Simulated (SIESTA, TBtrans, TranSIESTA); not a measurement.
# Pb(111) with the stacking steps - -: electron transport, part 2 of 3

A study of how the conductance of Pb(111) with the stacking steps - - changes with the level of theory. The current runs along the third cell vector; the first and last atoms are layers of the leads.

SIESTA 5.4.2, TranSIESTA 5.4.2 and TBtrans 5.4.2; PBE, numerical atomic orbitals (DZP), PseudoDojo norm-conserving files converted to PSML; other levels are named step by step (the session's first sound run).

So far. Step 2 (The electrode): SIESTA lists orbital radii in bohr. The longest on the lead's atoms, 7.64 bohr, is 4.04 Å, so two such orbitals overlap up to 8.09 Å; the nearest atoms of layers two apart are 11.80 Å apart. The projectors of the pseudopotentials let the Hamiltonian reach a little farther than the overlap. Step 3 (Self-consistent junction, 0 V, case PBE, DZP): The open region is not held to a fixed charge; it ends 4.5e-4 electron over neutrality, which is small.

## 4. Transmission at zero bias, case PBE, DZP

This step: PBE, numerical atomic orbitals (DZP), PseudoDojo norm-conserving files converted to PSML; open system by non-equilibrium Green functions (TBtrans 5.4.2).

With the Hamiltonian fixed, the transmission follows on an energy grid along the real axis; no further self-consistency is needed.

The input, TBT.fdf:

```
TS.Voltage 0 eV
%block TBT.k
  14 0 0 0.0
  0 14 0 0.0
  0 0 1 0.0
%endblock TBT.k
%block TBT.Contour.line
  from -1.02 eV to 1.02 eV
  delta 0.04 eV
  method mid-rule
%endblock TBT.Contour.line
TBT.T.Bulk true
TBT.DOS.Gf true
TBT.T.Eig 0
TBT.Elecs.Eta 0.0001 eV
%include DEV.fdf
```

Command:

```bash
> OMP_NUM_THREADS=1 mpirun -n 4 tbtrans TBT.fdf > dzp.tbt0.out
```

The program printed:

```text
[set-up: chosen lines alone; mixer, timer, moment and ruler lines and repeats of a warning are left out throughout]
                           *  WELCOME TO TBtrans  *
reinit: Reading from file TBT.fdf
reinit: System Label: DEV
tbt: Number of transport k-points = 100
tbt: Electronic temperature (reference)             =  300.0000 K
tbt: No applied bias
tbt:           >> Electrodes <<
tbt: >> Left
tbt:   Chemical shift                               =    0.000000 eV
tbt:   Electronic temperature                       =  300.000000 K
tbt:   Electrode self-energy imaginary Eta          =  0.1000E-03 eV
tbt: >> Right
tbt:   Chemical shift                               =    0.000000 eV
tbt:   Electronic temperature                       =  300.000000 K
tbt:   Electrode self-energy imaginary Eta          =  0.1000E-03 eV
ts:              >> TBtrans contour <<
 Left principal cell is perfect!
 Right principal cell is perfect!
Region (10): [A]-device
  [ 4 -- 13 ]
  [ 1 -- 3 ]
  [ 4 -- 5 ]
  [ 14 -- 16 ]
  [ 12 -- 13 ]
Region (6): [TRI] device region
tbt: [memory] sum of electrode and sparse: 5.857 MB
tbt: Estimated file size of DEV.TBT.nc: 5.669 MB
[...]
Currents (ensure entire Fermi function window):
Left -> Right, V [V] / I [A]:  0.00000     V /  0.00000     A
Left -> Right, V [V] / P [W]:  0.00000     V /  0.00000     W
```

The job ended after 30 s (4 MPI ranks of Intel Xeon Platinum 8559C (Emerald Rapids), shared host; peak memory 0.2 GiB).

Numbers from this step:

```yaml
transmission_at_the_fermi_level: 1.081
open_channels_of_the_lead: 1.229
conductance: 1.105 G₀
conductance_per_area: 7.82e14 S/m²
```

One spin. The transmission by energy, zero at the Fermi level:

```tsv
energy (eV)	transmission
-1.000	0.961
-0.960	0.969
-0.920	0.972
-0.880	0.942
-0.840	0.948
-0.800	0.949
-0.720	1.02
-0.680	1.03
-0.640	1.05
-0.560	1.11
-0.520	1.14
-0.480	1.14
-0.440	1.08
-0.400	1.07
-0.360	1.07
-0.280	1.01
-0.240	1.02
-0.200	0.982
-0.120	1.07
-0.080	1.09
-0.040	1.09
0.000	1.08
0.040	1.15
0.080	1.15
0.120	1.14
0.200	1.14
0.240	1.16
0.280	1.16
0.360	1.19
0.400	1.20
0.440	1.23
0.520	1.23
0.560	1.19
0.640	1.14
0.680	1.09
0.720	1.08
0.800	1.13
0.840	1.17
0.880	1.23
0.960	1.23
1.000	1.26
```

At the mean Fermi level; k in fractions of b1, b2. Transmission by k, the first 40 of 100 rows:

```tsv
k1	k2	weight	t
-0.4286	-4.38e-18	0.0102	0.9965
-0.3571	3.06e-17	0.0102	1.89
-0.2857	-3.45e-18	0.0102	1.978
-0.2143	-2.19e-18	0.0102	0.9924
-0.1429	-1.73e-18	0.0102	0.9999
-0.07143	-8.63e-19	0.0102	0.9999
0	0	0.005102	0.9999
0.5	-2.40e-18	0.005102	1.63e-10
-0.4286	0.07143	0.0102	0.9777
-0.3571	0.07143	0.0102	0.9995
-0.2857	0.07143	0.0102	1.98
-0.2143	0.07143	0.0102	0.2825
-0.1429	0.07143	0.0102	0.9996
-0.07143	0.07143	0.0102	0.9999
0	0.07143	0.0102	0.9999
0.07143	0.07143	0.0102	0.9999
0.1429	0.07143	0.0102	0.9999
0.2143	0.07143	0.0102	0.9996
0.2857	0.07143	0.0102	0.2824
0.3571	0.07143	0.0102	1.98
0.4286	0.07143	0.0102	0.9995
0.5	0.07143	0.0102	0.9778
-0.4286	0.1429	0.0102	9.64e-10
-0.3571	0.1429	0.0102	0.9891
-0.2857	0.1429	0.0102	0.9988
-0.2143	0.1429	0.0102	1.964
-0.1429	0.1429	0.0102	0.9878
-0.07143	0.1429	0.0102	0.9996
0	0.1429	0.0102	0.9999
0.07143	0.1429	0.0102	0.9999
0.1429	0.1429	0.0102	0.9999
0.2143	0.1429	0.0102	0.9996
0.2857	0.1429	0.0102	0.9878
0.3571	0.1429	0.0102	1.964
0.4286	0.1429	0.0102	0.9988
0.5	0.1429	0.0102	0.9891
-0.4286	0.2143	0.0102	1.121
-0.3571	0.2143	0.0102	1.121
-0.2857	0.2143	0.0102	0.5265
-0.2143	0.2143	0.0102	0.9994
```

Mulliken DOS an atom, one spin over height of the atomic layer and energy from the Fermi level.

Values in states/eV, 22 rows by 10 columns, each cell a mean:
```
0.341 0.298 0.294 0.304 0.294 0.299 0.337 0.309 0.317 0.305
0.312 0.304 0.288 0.292 0.288 0.304 0.313 0.301 0.327 0.317
0.321 0.328 0.299 0.340 0.299 0.328 0.322 0.320 0.327 0.358
0.278 0.282 0.285 0.265 0.284 0.280 0.270 0.294 0.292 0.308
0.281 0.304 0.296 0.267 0.297 0.303 0.270 0.295 0.286 0.291
0.310 0.332 0.327 0.328 0.328 0.333 0.309 0.340 0.336 0.338
0.266 0.289 0.270 0.292 0.270 0.290 0.266 0.286 0.283 0.299
0.228 0.240 0.253 0.255 0.254 0.241 0.226 0.229 0.230 0.241
0.240 0.240 0.266 0.253 0.266 0.240 0.238 0.226 0.224 0.214
0.230 0.231 0.229 0.220 0.229 0.230 0.228 0.236 0.234 0.226
0.240 0.248 0.238 0.236 0.238 0.248 0.239 0.260 0.266 0.265
0.212 0.234 0.229 0.233 0.230 0.234 0.213 0.230 0.232 0.228
0.223 0.255 0.265 0.273 0.265 0.255 0.228 0.236 0.239 0.235
0.249 0.269 0.332 0.415 0.331 0.268 0.253 0.226 0.219 0.210
0.241 0.248 0.221 0.221 0.220 0.247 0.240 0.254 0.259 0.271
0.268 0.279 0.250 0.241 0.249 0.279 0.269 0.269 0.278 0.284
0.321 0.332 0.319 0.361 0.319 0.332 0.332 0.311 0.305 0.298
0.316 0.345 0.312 0.339 0.313 0.344 0.329 0.336 0.329 0.302
0.275 0.276 0.245 0.250 0.246 0.277 0.290 0.307 0.292 0.277
0.190 0.204 0.199 0.205 0.199 0.205 0.196 0.199 0.197 0.196
0.193 0.217 0.218 0.276 0.218 0.217 0.201 0.201 0.198 0.196
0.190 0.201 0.205 0.206 0.205 0.201 0.201 0.201 0.199 0.194
```
Columns: height of the atomic layer (Å) from 10.2 to 36.3; rows upwards: energy from the Fermi level (eV) from -1 to 1.

One spin. The open channels of the lead by energy, zero at the Fermi level:

```tsv
energy (eV)	open channels of the lead
-1.000	1.05
-0.920	1.05
-0.880	1.05
-0.800	1.05
-0.720	1.14
-0.640	1.23
-0.600	1.23
-0.520	1.29
-0.440	1.26
-0.360	1.26
-0.320	1.26
-0.240	1.17
-0.160	1.17
-0.120	1.23
-0.040	1.23
0.000	1.23
0.040	1.29
0.120	1.26
0.160	1.26
0.240	1.26
0.320	1.26
0.360	1.35
0.440	1.38
0.520	1.44
0.600	1.38
0.640	1.38
0.720	1.32
0.800	1.41
0.880	1.47
0.920	1.48
1.000	1.54
```

One spin; device region. The density of states, device by energy, zero at the Fermi level; read off at these points:

```tsv
energy (eV)	density of states, device (states/eV)
-1.000	1.99
-0.960	1.99
-0.880	2.26
-0.840	2.01
-0.800	1.98
-0.720	2.65
-0.680	2.76
-0.640	3.05
-0.600	3.44
-0.560	3.24
-0.520	3.26
-0.440	2.70
-0.400	2.60
-0.360	2.58
-0.280	2.01
-0.240	2.20
-0.200	3.84
-0.120	2.61
-0.080	2.28
-0.040	2.25
0.000	2.31
0.040	2.48
0.080	2.56
0.120	2.26
0.200	2.55
0.240	2.34
0.280	2.28
0.360	2.61
0.400	2.70
0.440	2.90
0.480	3.48
0.520	3.23
0.560	2.96
0.640	2.97
0.680	2.71
0.720	2.92
0.800	3.48
0.840	2.97
0.880	3.00
0.960	3.24
1.000	2.93
```

The conductance is 1.11 G0. By hand: With G0 = 2e²/h = 77.48 µS, G = 1.11 × 77.48 µS = 85.6 µS, a resistance of 11.7 kΩ a cell. Per area that is a resistance of 0.00128 Ω µm², or 0.146 fΩ m² once the contact resistance of the lead's 1.248 channels (thermal mean) is taken off.

## 5. Self-consistent junction, 0 V, case basis TZP, energy shift 0.002 Ry

This step: PBE, numerical atomic orbitals (TZP), PseudoDojo norm-conserving files converted to PSML; open system by non-equilibrium Green functions (TranSIESTA 5.4.2).

Changed here: basis TZP, energy shift 0.002 Ry. A smaller basis is cheaper as a rule and a larger one more complete; the conductance shows what that is worth. The electrode was run again at this level first.

The input, DEV.fdf:

```
SystemLabel DEV
NumberOfAtoms 16
NumberOfSpecies 1
%block ChemicalSpeciesLabel
  1 82 Pb
%endblock ChemicalSpeciesLabel
LatticeConstant 1.0 Ang
%block LatticeVectors
  3.556747 0.000000 0.000000
  1.778374 3.080233 0.000000
  0.000000 0.000000 46.465150
%endblock LatticeVectors
AtomicCoordinatesFormat Ang
%block AtomicCoordinatesAndAtomicSpecies
  0.000000 0.000000 1.452036 1
  1.778374 1.026744 4.356108 1
  3.556747 2.053489 7.260180 1
  0.000000 0.000000 10.164251 1
  1.778374 1.026744 13.068323 1
  3.556747 2.053489 15.972395 1
  1.778374 1.026744 18.876467 1
  0.000000 0.000000 21.780539 1
  1.778374 1.026744 24.684611 1
  3.556747 2.053489 27.588683 1
  0.000000 0.000000 30.492754 1
  1.778374 1.026744 33.396826 1
  3.556747 2.053489 36.300898 1
  0.000000 0.000000 39.204970 1
  1.778374 1.026744 42.109042 1
  3.556747 2.053489 45.013114 1
%endblock AtomicCoordinatesAndAtomicSpecies
XC.Functional GGA
XC.Authors PBE
PAO.BasisSize TZP
PAO.EnergyShift 0.002 Ry
PAO.SplitNorm 0.15
Mesh.Cutoff 250 Ry
ElectronicTemperature 300 K
Spin non-polarized
MaxSCFIterations 200
SCF.MustConverge true
SCF.DM.Tolerance 0.002
SCF.H.Tolerance 0.03 eV
TS.SCF.DM.Tolerance 0.0001
TS.SCF.H.Tolerance 2.205e-04 Ry
SCF.Mixer.Method Pulay
SCF.Mixer.Weight 0.05
SCF.Mixer.History 10
WriteMullikenPop 1
%block kgrid.MonkhorstPack
  8 0 0 0.0
  0 8 0 0.0
  0 0 2 0.0
%endblock kgrid.MonkhorstPack
%block TS.Elecs
  Left
  Right
%endblock TS.Elecs
%block TS.Elec.Left
  HS ELEC.TSHS
  chemical-potential Left
  semi-inf-direction -A3
  electrode-position 1
  bulk true
  Eta 0.0001 eV
  Out-of-core true
  tbt.Out-of-core false
%endblock TS.Elec.Left
%block TS.Elec.Right
  HS ELEC.TSHS
  chemical-potential Right
  semi-inf-direction +A3
  electrode-position end -1
  bulk true
  Eta 0.0001 eV
  Out-of-core true
  tbt.Out-of-core false
%endblock TS.Elec.Right
%block TS.ChemPots
  Left
  Right
%endblock TS.ChemPots
%block TS.ChemPot.Left
  mu V/2
  contour.eq
    begin
      C-Left
      T-Left
    end
%endblock TS.ChemPot.Left
%block TS.Contour.C-Left
  part circle
  from -40.0 eV + V/2 to -10 kT + V/2
  points 25
  method g-legendre
%endblock TS.Contour.C-Left
%block TS.Contour.T-Left
  part tail
  from prev to inf
  points 10
  method g-fermi
%endblock TS.Contour.T-Left
%block TS.ChemPot.Right
  mu -V/2
  contour.eq
    begin
      C-Right
      T-Right
    end
%endblock TS.ChemPot.Right
%block TS.Contour.C-Right
  part circle
  from -40.0 eV - V/2 to -10 kT - V/2
  points 25
  method g-legendre
%endblock TS.Contour.C-Right
%block TS.Contour.T-Right
  part tail
  from prev to inf
  points 10
  method g-fermi
%endblock TS.Contour.T-Right
TS.Elecs.Neglect.Principal true
TS.Contours.Eq.Pole 2.5 eV
%block TS.Contours.nEq
  neq
%endblock TS.Contours.nEq
%block TS.Contour.nEq.neq
  part line
  from -|V|/2 - 5 kT to |V|/2 + 5 kT
  delta 0.02 eV
  method mid-rule
%endblock TS.Contour.nEq.neq
Diag.ParallelOverK true
SaveElectrostaticPotential true
DM.UseSaveDM true
SolutionMethod transiesta
TS.Voltage 0 eV
TS.SCF.dQ.Converge false
TS.Contours.nEq.Eta 0.005 eV
```

Command:

```bash
> OMP_NUM_THREADS=1 mpirun -n 4 siesta DEV.fdf > long.scf0.out
```

The program printed:

```text
[...]
initatomlists: Number of atoms, orbitals, and projectors:     16   352   288
siesta: k-grid: Number of k-points = 77
ts: Voltage                                         =    0.0000 Volts
Attempting to read DM, EDM from TSDE file... Failed...
Attempting to read DM from file... Failed...
InitMesh: MESH = 30 x 30 x 450 = 405000
[...]
iscf     Eharris(eV)        E_KS(eV)     FreeEng(eV)     dDmax    Ef(eV) dHmax(eV)
[...]
ts-scf:   17   -33914.577640   -33914.580174   -33914.580174  0.000162 -4.469398  0.006402
[...]
ts-scf:   19   -33914.579800   -33914.580031   -33914.580031  0.000034 -4.469398  0.005888
ts-q:   139.560    41.563     0.437    41.565     0.438 -0.878E-03
ts-scf:   20   -33914.580670   -33914.580348   -33914.580348  0.000050 -4.469398  0.000614
[...]
SCF Convergence by DM+H criterion
max |DM_out - DM_in|         :     0.0000502436
max |H_out - H_in|      (eV) :     0.0006137182
     Q(TS) - Q(dev)          :    -0.0008780204
SCF cycle converged after 20 iterations
Total charge                  [Q]  :    223.99912
Excess charge                [dQ]  : -8.78020E-04
siesta:         Total =  -30640.212062
siesta:         Fermi =      -4.469398
Job completed
```

Wall time 5.4 min (4 MPI ranks); peak memory 1.6 GiB.

The open region is not held to a fixed charge; it ends 8.8e-4 electron under neutrality, which is small.

## 6. T(E) at 0 V, case basis TZP, energy shift 0.002 Ry

This step: PBE, numerical atomic orbitals (TZP), PseudoDojo norm-conserving files converted to PSML; open system by non-equilibrium Green functions (TBtrans 5.4.2).

TBT.fdf is that of step 4.

Command:

```bash
> OMP_NUM_THREADS=1 mpirun -n 4 tbtrans TBT.fdf > long.tbt0.out
```

The program printed:

```text
[set-up: chosen lines alone; mixer, timer, moment and ruler lines and repeats of a warning are left out throughout]
                           *  WELCOME TO TBtrans  *
reinit: Reading from file TBT.fdf
reinit: System Label: DEV
tbt: Number of transport k-points = 100
tbt: Electronic temperature (reference)             =  300.0000 K
tbt: No applied bias
tbt:           >> Electrodes <<
tbt: >> Left
tbt:   Chemical shift                               =    0.000000 eV
tbt:   Electronic temperature                       =  300.000000 K
[...]
Overlap          :  S(64,11372)|@R=2 =   0.00
 Right principal cell is extending out with 384 elements:
    Atom 1 connects with atom 3
    Orbital 20 connects with orbital 64
    Hamiltonian value: |H(20,21382)|@R=-2 =  0.930E-15 eV
    Overlap          :  S(20,21382)|@R=-2 =   0.00
Region (10): [A]-device
  [ 4 -- 13 ]
  [ 1 -- 3 ]
  [ 4 -- 7 ]
  [ 14 -- 16 ]
  [ 10 -- 13 ]
Region (3): [TRI] device region
tbt: [memory] sum of electrode and sparse: 22.147 MB
tbt: Estimated file size of DEV.TBT.nc: 6.916 MB
[...]
Currents (ensure entire Fermi function window):
Left -> Right, V [V] / I [A]:  0.00000     V /  0.00000     A
Left -> Right, V [V] / P [W]:  0.00000     V /  0.00000     W
```

It took 59 s on 4 MPI ranks; peak memory 0.27 GiB.

One spin. Transmission against energy, zero at the Fermi level:

energy (eV), transmission and a bar from the least value:
```
   -1.000       0.96 #
   -0.920       0.97 ##
   -0.880       0.95 
   -0.800       0.95 
   -0.720       1.00 #####
   -0.640       1.04 ########
   -0.600       0.99 ####
   -0.520       1.13 ##################
   -0.480       1.14 ###################
   -0.440       1.07 ###########
   -0.360       1.06 ###########
   -0.320       1.04 ########
   -0.240       1.02 #######
   -0.160       1.02 #######
   -0.120       1.03 ########
   -0.040       1.09 ##############
    0.000       1.08 #############
    0.040       1.13 ##################
    0.120       1.14 ###################
    0.160       1.14 ###################
    0.240       1.15 ####################
    0.320       1.18 ######################
    0.360       1.19 ########################
    0.440       1.19 #######################
    0.480       1.22 ##########################
    0.520       1.21 #########################
    0.600       1.14 ###################
    0.640       1.11 ###############
    0.720       1.08 #############
    0.800       1.14 ##################
    0.880       1.22 ##########################
    0.920       1.24 ############################
    1.000       1.26 ##############################
```

The conductance is 1.10 G0, within 0.5 % of that of the case PBE, DZP. Per area that is a resistance of 0.00128 Ω µm², or 0.148 fΩ m² once the contact resistance of the lead's 1.245 channels (thermal mean) is taken off.

## 7. The junction at zero bias, case basis DZ

This step: PBE, numerical atomic orbitals (DZ), PseudoDojo norm-conserving files converted to PSML; open system by non-equilibrium Green functions (TranSIESTA 5.4.2).

Changed here: basis DZ. A smaller basis is cheaper as a rule and a larger one more complete; the conductance shows what that is worth. The electrode was run again at this level first.

Changes to DEV.fdf since step 5:

```diff
@@ -33,4 +33,4 @@
 XC.Authors PBE
-PAO.BasisSize TZP
-PAO.EnergyShift 0.002 Ry
+PAO.BasisSize DZ
+PAO.EnergyShift 0.01 Ry
 PAO.SplitNorm 0.15
```

Command:

```bash
> OMP_NUM_THREADS=1 mpirun -n 4 siesta DEV.fdf > dz.scf0.out
```

The program printed:

```text
[...]
initatomlists: Number of atoms, orbitals, and projectors:     16   208   288
siesta: k-grid: Number of k-points = 77
ts: Voltage                                         =    0.0000 Volts
Attempting to read DM, EDM from TSDE file... Failed...
Attempting to read DM from file... Failed...
InitMesh: MESH = 30 x 30 x 450 = 405000
[...]
iscf     Eharris(eV)        E_KS(eV)     FreeEng(eV)     dDmax    Ef(eV) dHmax(eV)
[...]
ts-scf:    9   -33928.616346   -33928.618647   -33928.618647  0.000204 -3.434609  0.006377
[...]
ts-scf:   11   -33928.618257   -33928.618161   -33928.618161  0.000107 -3.434609  0.005171
ts-q:   139.705    41.709     0.288    41.707     0.296  0.500E-03
ts-scf:   12   -33928.618242   -33928.618195   -33928.618195  0.000017 -3.434609  0.001030
[...]
SCF Convergence by DM+H criterion
max |DM_out - DM_in|         :     0.0000168662
max |H_out - H_in|      (eV) :     0.0010302595
     Q(TS) - Q(dev)          :     0.0005004077
SCF cycle converged after 12 iterations
Total charge                  [Q]  :    224.00050
Excess charge                [dQ]  :  5.00408E-04
siesta:         Total =  -30622.467781
siesta:         Fermi =      -3.434609
Job completed
```

Wall time 35 s (4 MPI ranks); peak memory 0.81 GiB.

The open region is not held to a fixed charge; it ends 5.0e-4 electron over neutrality, which is small.

## 8. Transmission at zero bias, case basis DZ

This step: PBE, numerical atomic orbitals (DZ), PseudoDojo norm-conserving files converted to PSML; open system by non-equilibrium Green functions (TBtrans 5.4.2).

TBT.fdf is that of step 6.

Command:

```bash
> OMP_NUM_THREADS=1 mpirun -n 4 tbtrans TBT.fdf > dz.tbt0.out
```

The program printed:

```text
[set-up: chosen lines alone; mixer, timer, moment and ruler lines and repeats of a warning are left out throughout]
                           *  WELCOME TO TBtrans  *
reinit: Reading from file TBT.fdf
reinit: System Label: DEV
tbt: Number of transport k-points = 100
tbt: Electronic temperature (reference)             =  300.0000 K
tbt: No applied bias
tbt:           >> Electrodes <<
tbt: >> Left
tbt:   Chemical shift                               =    0.000000 eV
tbt:   Electronic temperature                       =  300.000000 K
[...]
tbt:   Electronic temperature                       =  300.000000 K
tbt:   Electrode self-energy imaginary Eta          =  0.1000E-03 eV
ts:              >> TBtrans contour <<
 Left principal cell is perfect!
 Right principal cell is perfect!
Region (10): [A]-device
  [ 4 -- 13 ]
  [ 1 -- 3 ]
  [ 4 -- 5 ]
  [ 14 -- 16 ]
  [ 12 -- 13 ]
Region (6): [TRI] device region
tbt: [memory] sum of electrode and sparse: 2.248 MB
tbt: Estimated file size of DEV.TBT.nc: 4.112 MB
[...]
Currents (ensure entire Fermi function window):
Left -> Right, V [V] / I [A]:  0.00000     V /  0.00000     A
Left -> Right, V [V] / P [W]:  0.00000     V /  0.00000     W
```

It took 14 s on 4 MPI ranks; peak memory 0.21 GiB.

One spin. Table of transmission by energy, zero at the Fermi level:

energy (eV), transmission and a bar from the least value:
```
   -1.000       0.97 ##
   -0.960       0.97 ##
   -0.880       0.95 
   -0.840       0.95 
   -0.800       0.95 
   -0.720       1.04 ########
   -0.680       1.03 ########
   -0.640       1.05 #########
   -0.560       1.14 ##################
   -0.520       1.15 ###################
   -0.440       1.08 #############
   -0.400       1.08 ############
   -0.360       1.07 ############
   -0.280       1.03 ########
   -0.240       1.03 ########
   -0.200       1.01 ######
   -0.120       1.09 #############
   -0.080       1.10 ##############
   -0.040       1.09 #############
    0.000       1.10 ##############
    0.040       1.16 ####################
    0.080       1.17 ####################
    0.120       1.15 ###################
    0.200       1.15 ###################
    0.240       1.16 ####################
    0.280       1.16 ####################
    0.360       1.19 #######################
    0.400       1.21 ########################
    0.440       1.20 ########################
    0.480       1.27 ##############################
    0.520       1.22 #########################
    0.560       1.16 ####################
    0.640       1.15 ##################
    0.680       1.11 ###############
    0.720       1.08 #############
    0.800       1.11 ###############
    0.840       1.16 ####################
    0.880       1.20 ########################
    0.960       1.22 ##########################
    1.000       1.25 ############################
```

The conductance is 1.12 G0, 1.1 % over that of the case PBE, DZP. Per area that is a resistance of 0.00126 Ω µm², or 0.151 fΩ m² once the contact resistance of the lead's 1.270 channels (thermal mean) is taken off.

(Continued in part 3 of 3.)

[Logs are printed without paths, hosts, clocks, repeated set-up lines and the standing remarks that a program may print on its own settings, such as how far it seeks lower states.]

[Hosts, paths, dates, database ids (printed as entryN), source tags and the programs' standing remarks are cut or masked in the printed files.]

[The hand estimate by Mott's formula is printed only where it lies within 25 % of the full integral.]
